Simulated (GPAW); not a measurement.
# Work function of Ge(111), 5 bilayers, H below, Br above at several levels, part 2 of 3

How far do functional and basis move the work function of Ge(111), 5 bilayers, H below, Br above?

GPAW 26.7.0; GPAW, PAW setups; slab in vacuum, relaxation (the session's first sound run).

So far, upper work function (eV): step 2 (relaxation, PBE, GPAW) 5.44; step 3 (plane waves, PBE) 5.44; step 4 (self-consistent run: xc = "vdW-DF2", GPAW, PAW setups, GPAW) 5.85.

## Step 5: OptPBE vdW: xc = "optPBE-vdW"

The same geometry under optPBE-vdW, to see how far the functional moves the levels against the vacuum (the van der Waals functionals take revPBE setups).

The input, run.py:

```python
import json
import numpy as np
from ase import Atoms
from gpaw import GPAW, PW

slab = Atoms(
    ['H', 'Ge', 'Ge', 'Ge', 'Ge', 'Ge', 'Ge', 'Ge', 'Ge', 'Ge', 'Ge', 'Br'],
    positions=[
        [-0.00000, -0.00000, 7.01863],
        [0.00000, -0.00000, 8.59175],
        [0.00000, 2.35151, 9.38121],
        [0.00000, 2.35151, 11.86852],
        [2.03647, 1.17576, 12.70444],
        [2.03647, 1.17576, 15.20296],
        [-0.00000, 0.00000, 16.03967],
        [0.00000, -0.00000, 18.53799],
        [0.00000, 2.35151, 19.37874],
        [0.00000, 2.35151, 21.87558],
        [2.03647, 1.17576, 22.67600],
        [2.03647, 1.17576, 25.01565]],
    cell=[[4.07294, 0.0, 0.0], [-2.03647, 3.52727, 0.0], [0.0, 0.0, 32.02353]],
    pbc=[True, True, False])

slab.calc = GPAW(mode=PW(500), xc='optPBE-vdW', kpts={'size': (9, 9, 1), 'gamma': True},
                 occupations={'name': 'fermi-dirac', 'width': 0.1}, nbands='200%',
                 convergence={'density': 1e-05}, maxiter=200,
                 poissonsolver={'dipolelayer': 'xy'},
                 symmetry={'tolerance': 1e-3}, txt='slab.txt')
result = {}
energy = slab.get_potential_energy()
fermi = slab.calc.get_fermi_level()
v = slab.calc.get_electrostatic_potential().mean((0, 1)) - fermi
n = slab.calc.get_pseudo_density().mean((0, 1))
L = slab.cell[2, 2]
z = np.arange(len(v)) * L / len(v)
low, high = slab.positions[:, 2].min(), slab.positions[:, 2].max()
below, above = np.interp([low - 4.8, high + 4.8], z, v)
slopes = [np.interp(x, z, np.gradient(v, z)) for x in (low - 4.8, high + 4.8)]
eps = np.array([[slab.calc.get_eigenvalues(k, s) for k in range(len(slab.calc.get_ibz_k_points()))]
                for s in range(slab.calc.get_number_of_spins())]) - fermi
top, bottom = eps[eps < 0].max(), eps[eps > 0].min()
dipole = slab.get_dipole_moment()[2]
print(f'energy {energy:.4f} eV, Fermi level {fermi:.4f} eV, dipole {dipole:.5f} e A')
print(f'potential 4.8 A off the faces, from the Fermi level: lower {below:.4f} eV, upper {above:.4f} eV')
print(f'slope of the potential there: lower {slopes[0]:.5f}, upper {slopes[1]:.5f} eV/A')
print(f'nearest levels on the mesh: {top:.4f} and {bottom:.4f} eV')
print('magnetic moment', round(slab.get_magnetic_moment(), 3))
result.update(energy=energy, fermi=fermi, dipole=dipole, below=below, above=above, slopes=slopes, edges=[top, bottom],
              z=z.tolist(), v=v.tolist(), n=n.tolist(), positions=slab.positions.tolist(),
              forces=slab.get_forces(apply_constraint=False).tolist(), moments=slab.get_magnetic_moments().tolist())
json.dump(result, open('result.json', 'w'))
```

Run with:

```
$ OMP_NUM_THREADS=1 OPENBLAS_NUM_THREADS=1 python run.py
```

The log of the run:

```text
energy -175.9389 eV, Fermi level 0.8847 eV, dipole -0.07820 e A
potential 4.8 A off the faces, from the Fermi level: lower 4.5386 eV, upper 5.6511 eV
slope of the potential there: lower -0.00053, upper 0.00056 eV/A
nearest levels on the mesh: -0.0605 and 0.0897 eV
magnetic moment 0.0
```

The job ended after 12 min (1 thread of Arm Neoverse N1, shared host; peak memory 0.93 GiB).

This step gave:

```yaml
dipole_along_the_normal: -0.07820 e·Å
levels_nearest_the_fermi_level_on_the_mesh: -0.06051, 0.08968 eV from the Fermi level
upper_work_function: 5.651 eV
lower_work_function: 4.539 eV
```

Electrostatic potential energy of an electron (without an applied field's), less the Fermi level, planar mean against z:

```
z (Å)  electrostatic potential energy of an electron (without an applied field's), less the Fermi level, planar mean (eV)
    0                                                                                                                5.10
    1                                                                                                                4.54
    2                                                                                                                4.54
    3                                                                                                                4.54
    4                                                                                                                4.54
    5                                                                                                                4.53
    6                                                                                                                4.39
    7                                                                                                                2.38
    8                                                                                                               -2.18
    9                                                                                                               -12.5
   10                                                                                                               -1.86
   11                                                                                                               0.658
   12                                                                                                               -12.3
   13                                                                                                               -7.55
   14                                                                                                                2.01
   15                                                                                                               -9.36
   16                                                                                                               -12.3
   17                                                                                                                1.29
   18                                                                                                               -2.98
   19                                                                                                               -11.7
   20                                                                                                               -1.79
   21                                                                                                               0.706
   22                                                                                                               -12.8
   23                                                                                                               -7.12
   24                                                                                                                2.75
   25                                                                                                               -8.35
   26                                                                                                                4.15
   27                                                                                                                5.59
   28                                                                                                                5.65
   29                                                                                                                5.65
   30                                                                                                                5.65
   31                                                                                                                5.65
```

The upper face's work function is 5.651 eV, against 5.440 eV in the first plane-wave PBE run at this geometry.

## Step 6: Self-consistent run: xc = "revPBE"

The same geometry under revPBE, to see how far the functional moves the levels against the vacuum.

run.py, as its differences from that of step 5:

```diff
@@ -23,3 +23,3 @@
 
-slab.calc = GPAW(mode=PW(500), xc='optPBE-vdW', kpts={'size': (9, 9, 1), 'gamma': True},
+slab.calc = GPAW(mode=PW(500), xc='revPBE', kpts={'size': (9, 9, 1), 'gamma': True},
                  occupations={'name': 'fermi-dirac', 'width': 0.1}, nbands='200%',
```

The log of the run:

```text
energy -47.5596 eV, Fermi level 1.0994 eV, dipole -0.08151 e A
potential 4.8 A off the faces, from the Fermi level: lower 4.1874 eV, upper 5.3416 eV
slope of the potential there: lower -0.00052, upper 0.00055 eV/A
nearest levels on the mesh: -0.1110 and 0.0195 eV
magnetic moment 0.0
```

It took 9.6 min on 1 thread; peak memory 0.46 GiB.

This step gave:

```yaml
dipole_along_the_normal: -0.08151 e·Å
levels_nearest_the_fermi_level_on_the_mesh: -0.1110, 0.01949 eV from the Fermi level
upper_work_function: 5.342 eV
lower_work_function: 4.187 eV
```

Table of electrostatic potential energy of an electron (without an applied field's), less the Fermi level, planar mean by z:

z (Å), electrostatic potential energy of an electron (without an applied field's), less the Fermi level, planar mean (eV) and a bar from the least value:
```
        0        4.8 #############################
        1        4.2 ############################
        2        4.2 ############################
        3        4.2 ############################
        4        4.2 ############################
        5        4.2 ############################
        6        4.1 ############################
        7        2.1 #########################
        8       -2.3 #################
        9      -12.7 
       10       -2.0 ##################
       11        0.5 ######################
       12      -12.4 #
       13       -7.7 #########
       14        1.9 ########################
       15       -9.5 ######
       16      -12.4 #
       17        1.2 #######################
       18       -3.1 ################
       19      -11.9 ##
       20       -1.9 ##################
       21        0.6 ######################
       22      -12.9 
       23       -7.3 #########
       24        2.6 ##########################
       25       -8.5 #######
       26        3.9 ############################
       27        5.3 ##############################
       28        5.3 ##############################
       29        5.3 ##############################
       30        5.3 ##############################
       31        5.3 ##############################
```

The upper face's work function is 5.342 eV, against 5.440 eV in the first plane-wave PBE run at this geometry.

## Step 7: Self-consistent run: xc = "RPBE"

The same geometry under RPBE, to see how far the functional moves the levels against the vacuum.

run.py, as its differences from that of step 6:

```diff
@@ -23,3 +23,3 @@
 
-slab.calc = GPAW(mode=PW(500), xc='revPBE', kpts={'size': (9, 9, 1), 'gamma': True},
+slab.calc = GPAW(mode=PW(500), xc='RPBE', kpts={'size': (9, 9, 1), 'gamma': True},
                  occupations={'name': 'fermi-dirac', 'width': 0.1}, nbands='200%',
```

The log of the run:

```text
energy -47.0592 eV, Fermi level 1.1200 eV, dipole -0.08118 e A
potential 4.8 A off the faces, from the Fermi level: lower 4.1943 eV, upper 5.3443 eV
slope of the potential there: lower -0.00052, upper 0.00055 eV/A
nearest levels on the mesh: -0.1203 and 0.0302 eV
magnetic moment 0.0
```

Run time: 10 min. Hardware: 1 thread; peak memory 0.46 GiB.

Numbers from this step:

* dipole along the normal: -0.08118 e·Å
* levels nearest the Fermi level on the mesh: -0.1203, 0.03016 eV from the Fermi level
* upper work function: 5.344 eV
* lower work function: 4.194 eV

Table of electrostatic potential energy of an electron (without an applied field's), less the Fermi level, planar mean by z:

```
z (Å)  electrostatic potential energy of an electron (without an applied field's), less the Fermi level, planar mean (eV)
    0                                                                                                                4.77
    1                                                                                                                4.19
    2                                                                                                                4.19
    3                                                                                                                4.19
    4                                                                                                                4.19
    5                                                                                                                4.18
    6                                                                                                                4.06
    7                                                                                                                2.12
    8                                                                                                               -2.36
    9                                                                                                               -12.7
   10                                                                                                               -2.03
   11                                                                                                               0.501
   12                                                                                                               -12.4
   13                                                                                                               -7.72
   14                                                                                                                1.87
   15                                                                                                               -9.53
   16                                                                                                               -12.5
   17                                                                                                                1.14
   18                                                                                                               -3.14
   19                                                                                                               -11.9
   20                                                                                                               -1.95
   21                                                                                                               0.558
   22                                                                                                               -12.9
   23                                                                                                               -7.30
   24                                                                                                                2.58
   25                                                                                                               -8.57
   26                                                                                                                3.89
   27                                                                                                                5.29
   28                                                                                                                5.34
   29                                                                                                                5.34
   30                                                                                                                5.34
   31                                                                                                                5.34
```

The upper face's work function is 5.344 eV, against 5.440 eV in the first plane-wave PBE run at this geometry.

## Step 8: Self-consistent run: xc = "LDA"

The same geometry under LDA, to see how far the functional moves the levels against the vacuum.

run.py, as its differences from that of step 7:

```diff
@@ -23,3 +23,3 @@
 
-slab.calc = GPAW(mode=PW(500), xc='RPBE', kpts={'size': (9, 9, 1), 'gamma': True},
+slab.calc = GPAW(mode=PW(500), xc='LDA', kpts={'size': (9, 9, 1), 'gamma': True},
                  occupations={'name': 'fermi-dirac', 'width': 0.1}, nbands='200%',
```

The log of the run:

```text
energy -57.4717 eV, Fermi level 0.7017 eV, dipole -0.08904 e A
potential 4.8 A off the faces, from the Fermi level: lower 4.4518 eV, upper 5.7028 eV
slope of the potential there: lower -0.00053, upper 0.00056 eV/A
nearest levels on the mesh: -0.0281 and 0.0074 eV
magnetic moment 0.0
```

Run time: 8.8 min. Hardware: 1 thread; peak memory 0.45 GiB.

This step gave:

- dipole along the normal: -0.08904 e·Å
- levels nearest the Fermi level on the mesh: -0.02808, 0.007368 eV from the Fermi level
- upper work function: 5.703 eV
- lower work function: 4.452 eV

(Continued in part 3 of 3.)

[Logs are printed without paths, hosts, clocks, repeated set-up lines and the standing remarks that a program may print on its own settings, such as how far it seeks lower states.]

[Hosts, paths, dates, database ids (printed as entryN), source tags and the programs' standing remarks are cut or masked in the printed files.]
